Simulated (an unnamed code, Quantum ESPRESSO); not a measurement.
Records of electronic-structure calculations.

```json
{"subject": "ordered AlRh: electron–phonon coupling with Quantum ESPRESSO", "lattice_ang": [[2.9483, 0.0, 0.0], [0.0, 2.9483, 0.0], [0.0, 0.0, 2.9483]], "atoms": [["Al", 1.0, 0.0, 0.0], ["Rh", 0.5, 0.5, 0.5]], "method": "DFT LDA, scalar-relativistic, plane waves, PAW (and 1 further level or step)", "program": "unnamed code and Quantum ESPRESSO 7.5", "settings_of_one_run": "cutoff 420 eV, 6×6×6 k-mesh, cold occupations, smearing width 0.2 eV, 8×8×8 scattering mesh, electron occupations off, 2×2×2 q-mesh", "notes": "The structure was built from a prototype and need not be the compound’s stable phase. The program’s warnings: structure snapped to symmetry. The resistivity is not converged: the component that moves most changes by 40 % between the two finest meshes at 300 K. The structure is a hand-built model. In the run quoted no mode is imaginary at the wavevectors of the 2×2×2 mesh; wavevectors off that mesh are interpolated. Only scattering by harmonic phonons counts; impurities, grain boundaries and thermal expansion are left out. The structure was built by hand as an ordered model, and its stability against other phases was not tested.", "results": {"run": "LDA, q 2×2×2, k 6×6×6, scattering 8×8×8 (cold smearing of 0.2 eV)", "coupling_constant_lambda": "0.11", "log_mean_phonon_energy_omega_log": "21.6 meV", "states_at_the_fermi_level": "0.224 states/eV/spin/cell", "resistivity_at_300_k": "7.37 μΩ cm", "drude_plasma_energy": "3.97 eV", "resistivity_times_mean_free_path": "21 × 10⁻¹⁶ Ω m²", "hall_coefficient_at_300_k": "20 × 10⁻¹¹ m³/C", "change_between_its_two_finest_scattering_meshes": "λ 102 %, resistivity at 300 K 40 %", "time_of_that_run": "12 s", "coupling_lambda_by_gaussian_sums_at_0p2_ev_quantum_espresso_gbrv_cutoff_612_ev_q_2x2x2_k_8x8x8": "0.253", "coupling_lambda_by_gaussian_sums_at_0p2_ev_quantum_espresso_gbrv_cutoff_612_ev_q_2x2x2_k_10x10x10": "0.107"}}
```

Measured cost of this study's runs, whether or not they are used above (LDA, AlRh, 2 atoms), on shared hosts:

| program | run | k-mesh | cutoff | q-mesh | dense mesh | hardware | runs | wall time |
| --- | --- | --- | --- | --- | --- | --- | --- | --- |
| unnamed code | SCF | 6×6×4 | 420 eV | – | – | 4 threads of Arm Neoverse V1 | 1 | 0.39 s |
| unnamed code | cell relaxation | 8×8×6 | 420 eV | – | – | 4 threads of Arm Neoverse V1 | 1 | 4.9 s |
| unnamed code | cell relaxation | 10×10×10 | 420 eV | – | – | 4 threads of Arm Neoverse V1 | 2 | 2 to 3 s each |
| unnamed code | DFPT phonons and electron-phonon coupling | 6×6×6 | 420 eV | 2×2×2 | 8×8×8 | 4 threads of Arm Neoverse V1 | 1 | 12 s |

Each time is that of one step. Some steps read the files of earlier runs, which need not all be listed here.

[Logs are printed without paths, hosts, clocks, repeated set-up lines and the standing remarks that a program may print on its own settings, such as how far it seeks lower states.]

[Hosts, paths, dates, database ids (printed as entryN), source tags and the programs' standing remarks are cut or masked in the printed files.]
